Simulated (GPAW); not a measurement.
## NaCl (honeycomb monolayer): changed settings of a GW run in GPAW

What do changed inputs do to GW on NaCl (honeycomb monolayer)?

Calculated with GPAW 26.7.0; LDA and many-body steps on it, plane waves.

## (1) The structure

The cell holds 2 atoms: 1 Na and 1 Cl. Its edges and angles: a = 4.414 Å, b = 4.414 Å, c = 11.400 Å, α = 90.0°, β = 90.0°, γ = 120.0°. Vacuum lies along c.

Structure file:

```cif
data_structure
_symmetry_space_group_name_H-M 'P 1'
_symmetry_Int_Tables_number 1
_cell_length_a 4.4138
_cell_length_b 4.4138
_cell_length_c 11.4000
_cell_angle_alpha 90.000
_cell_angle_beta 90.000
_cell_angle_gamma 120.000
_cell_volume 192.34
loop_
_atom_site_label
_atom_site_type_symbol
_atom_site_fract_x
_atom_site_fract_y
_atom_site_fract_z
_atom_site_occupancy
Na1 Na 0.33333 0.66667 0.49984 1
Cl2 Cl 0.66667 0.33333 0.50013 1
```

The structure was relaxed with LDA. The runs that relaxed it are not among those shown.

## (2) Base

This step: GPAW 26.7.0; G0W0 on LDA, plane waves, PAW.

G0W0 replaces the xc potential by the self-energy, built once from these orbitals. Only a window of levels is corrected, while the sums run over the empty bands that the input names.

File run.py:

```python
import json
import numpy as np
from gpaw.mpi import world
from gpaw.response.g0w0 import G0W0

gw = G0W0('full.gpw',
    filename='gw',
    kpts=[0, 4],
    bands=(5, 9),
    ecut=24,
    nbands=51,
    truncation='2D',
    integrate_gamma='sphere',
    q0_correction=True,
    frequencies={'type': 'nonlinear', 'domega0': 0.15, 'omega2': 15.0},
    eta=0.1,
    nblocksmax=True)
gw.calculate()
res = {mode: {k: v for k, v in r.items() if k != 'sigma_eskwn'}
       for mode, r in gw.all_results.items()}

if world.rank == 0:
    with open('result.json', 'w') as f:
        json.dump(res, f, default=lambda x: x.tolist())
```

On the command line:

```bash
$ mpirun -n 4 gpaw python run.py
```

Numbers of over 12 decimals in the logs are rounded to 6 here.

Log:

```text
Using integrator: PointIntegrator
NonLinearFrequencyDescriptor(from 0.000 to 47.511 eV, 138 points)
Nonperiodic BCs:  [False False  True]
Using integrator: PointIntegrator
NonLinearFrequencyDescriptor(from 0.000 to 47.511 eV, 138 points)
Nonperiodic BCs:  [False False  True]
Applying analytical 2D correction to W:
    Evaluating Gamma point contribution to W on a 17x17x1 grid
  ___  _ _ _
 |   || | | |
 | | || | | |
 |__ ||_____|
 |___|

BZ k-points: Symmetries present (total): 6

  [... matrices ...]
36 k-points: 6 x 6 x 1 Monkhorst-Pack grid + [1/12,1/12,0.000000]
7 k-points in the irreducible part of the Brillouin zone
       k-points in crystal coordinates                weights
   0:     0.00000000    0.00000000    0.00000000          1/36
   1:     0.16666667    0.00000000    0.00000000          6/36
   2:     0.33333333   -0.16666667    0.00000000          6/36
   3:     0.33333333    0.00000000    0.00000000          6/36
   4:     0.33333333    0.33333333    0.00000000          2/36
   5:     0.50000000    0.33333333    0.00000000         12/36
   6:     0.50000000    0.50000000    0.00000000          3/36

Distributing spins, k-points and bands (1 x 2 x 4) over 1 process
Number of blocks: 4

Quasi particle states:
k-points (IBZ indices): [0, 4]
Band range: (5, 9)
  [... matrices ...]
Computational parameters:
Plane wave cut-off: 24 eV
Number of bands: 51
Coulomb cutoff: 2D
Broadening: 0.1 eV

fxc modes: GW
Kernel: RPA
Using full-frequency real axis integration
Summing all q:

Calculating screened Coulomb potential
2D Coulomb truncation
NonLinearFrequencyDescriptor(from 0.000 to 47.511 eV, 138 points)
Removing empty qpoint cache files...

Calculating chi0 body with:
    Ground state adapter containing:
    Number of spins: 1
    Number of kpoints: 36
    Number of irreducible kpoints: 7
    Number of completely occupied states: 7
    Number of partially occupied states: 7
    Occupied states memory: 3.4453125 M / cpu

    Linear response parametrization:
    q_c: [1.3877787807814457e-17, 1.3877787807814457e-17, 0.0]
    Number of frequency points: 138
    Planewave cutoff: 24.0
    Number of bands: 51
    Number of planewaves: 51
    Broadening (eta): 0.1
    comm.size: 4
    kncomm.size: 1
    blockcomm.size: 4

    Memory estimate of potentially large arrays:
        chi0_wGG: 1.369240 M / cpu
Integrating chi0 body.

Symmetries of q_c:
    Direct symmetries (Uq -> q): 6
    Indirect symmetries (TUq -> q): 6
In total 12 allowed symmetries.

  [... matrices ...]
7 groups of equivalent kpoints. 80.555556% reduction.

Integral kind: spectral function
Integrating chi0 head and wings.

Symmetries of q_c:
    Direct symmetries (Uq -> q): 6
    Indirect symmetries (TUq -> q): 6
In total 12 allowed symmetries.

  [... matrices ...]
7 groups of equivalent kpoints. 80.555556% reduction.

Integral kind: spectral function wings

Calculating chi0 body with:
    Ground state adapter containing:
    Number of spins: 1
    Number of kpoints: 36
    Number of irreducible kpoints: 7
    Number of completely occupied states: 7
    Number of partially occupied states: 7
[... the further q-points ...]

Results:
f:      Occupation numbers
eps:     KS-eigenvalues [eV]
vxc:     KS vxc [eV]
exx:     Exact exchange [eV]
sigma:   Self-energies [eV]
dsigma:  Self-energy derivatives
Z:       Renormalization factors
qp:      QP-energies [eV]

k-point 0 (0): (0.000, 0.000, 0.000)                GW
band       f     eps     vxc     exx   sigma  dsigma       Z      qp
                                                                   GW
   5   1.000  -5.773 -16.357 -20.739   1.718  -0.174   0.852  -8.041
   6   1.000  -5.773 -16.357 -20.739   1.718  -0.174   0.852  -8.041
   7   0.000  -0.510  -5.567  -2.412  -1.253  -0.089   0.918   1.236
   8   0.000   1.313  -3.818  -1.741  -0.788  -0.072   0.933   2.515

k-point 1 (4): (0.333, 0.333, 0.000)                GW
band       f     eps     vxc     exx   sigma  dsigma       Z      qp
                                                                   GW
   5   1.000  -6.257 -15.381 -19.916   1.644  -0.178   0.849  -8.711
   6   1.000  -5.602 -15.584 -20.103   1.677  -0.157   0.865  -8.060
   7   0.000   2.789  -4.967  -1.780  -1.183  -0.093   0.915   4.621
   8   0.000   2.793  -6.556  -2.953  -1.305  -0.116   0.896   4.854
```

It took 16 s on 4 MPI ranks of Arm Neoverse V2, shared host; peak memory 1.1 GiB.

This step gave:

| Property | Result |
| --- | --- |
| G0W0 gap on the points computed | 9.277 eV |
| least direct G0W0 gap on the computed points | 9.277 eV |
| Z at the valence top | 0.8516 |
| Z at the conduction bottom | 0.9183 |
| starting gap on the mesh | 5.092 eV |
| k of the valence top | 0, 0, 0 |
| k of the conduction bottom | 0, 0, 0 |

The gap on the mesh goes from 5.09 eV to 9.28 eV, a correction of +4.18 eV.

## (3) Correction for sheets without truncation

run.py: that of step 2 with these lines changed.

```diff
@@ -9,5 +9,4 @@
     bands=(5, 9),
-    ecut=24,
-    nbands=51,
-    truncation='2D',
+    ecut=32,
+    nbands=79,
     integrate_gamma='sphere',
```

On the command line:

```bash
$ mpirun -n 4 gpaw python run.py
```

Log:

```text
Using integrator: PointIntegrator
NonLinearFrequencyDescriptor(from 0.000 to 56.379 eV, 148 points)
Nonperiodic BCs:  [False False  True]
Using integrator: PointIntegrator
NonLinearFrequencyDescriptor(from 0.000 to 56.379 eV, 148 points)
Nonperiodic BCs:  [False False  True]

--- the script ended with ---
AssertionError
```

The job ended after 12 s (4 MPI ranks; peak memory 0.7 GiB).

The run stopped with an error after 12 s.

The fault put into this input: correction for sheets without truncation.

## (4) The runs together

Times are wall times on 4 MPI ranks of Arm Neoverse V2, shared host, good to a factor of about two.

| run | mesh | bands | screening cutoff (eV) | DFT gap (eV) | gap on the mesh (eV) | direct (eV) | time |
| --- | --- | --- | --- | --- | --- | --- | --- |
| base | 6×6×1 | 51 | 24 | 5.092 | 9.277 | 9.277 | 16 s |

## (5) Summary of results

* base: 9.277 eV
* known limits: not at the basis limit

In words: Bands and cutoff are finite, so the gap is not at the basis limit. The miss can reach some tenths of an eV and take either sign; the mesh is an error of its own. These stock PAW sets were not made for GW. In the G0W0 run levels were corrected at 2 k points alone, so a gap called «on the mesh» is the least over those, and an edge elsewhere would be missed. Mesh or cutoff lie under what a gap needs, so these runs test behaviour and cost; their gaps are not to be quoted.

[Paths, hosts, dates, memory and timing lines, banners, echoed tables and standing remarks are left out of the program output.]

[Logs are printed without paths, hosts, clocks, repeated set-up lines and the standing remarks that a program may print on its own settings, such as how far it seeks lower states.]

[Runs of the session that timed out or met a known fault of the program may be left out.]

[Hosts, paths, dates, database ids (printed as entryN), source tags and the programs' standing remarks are cut or masked in the printed files.]
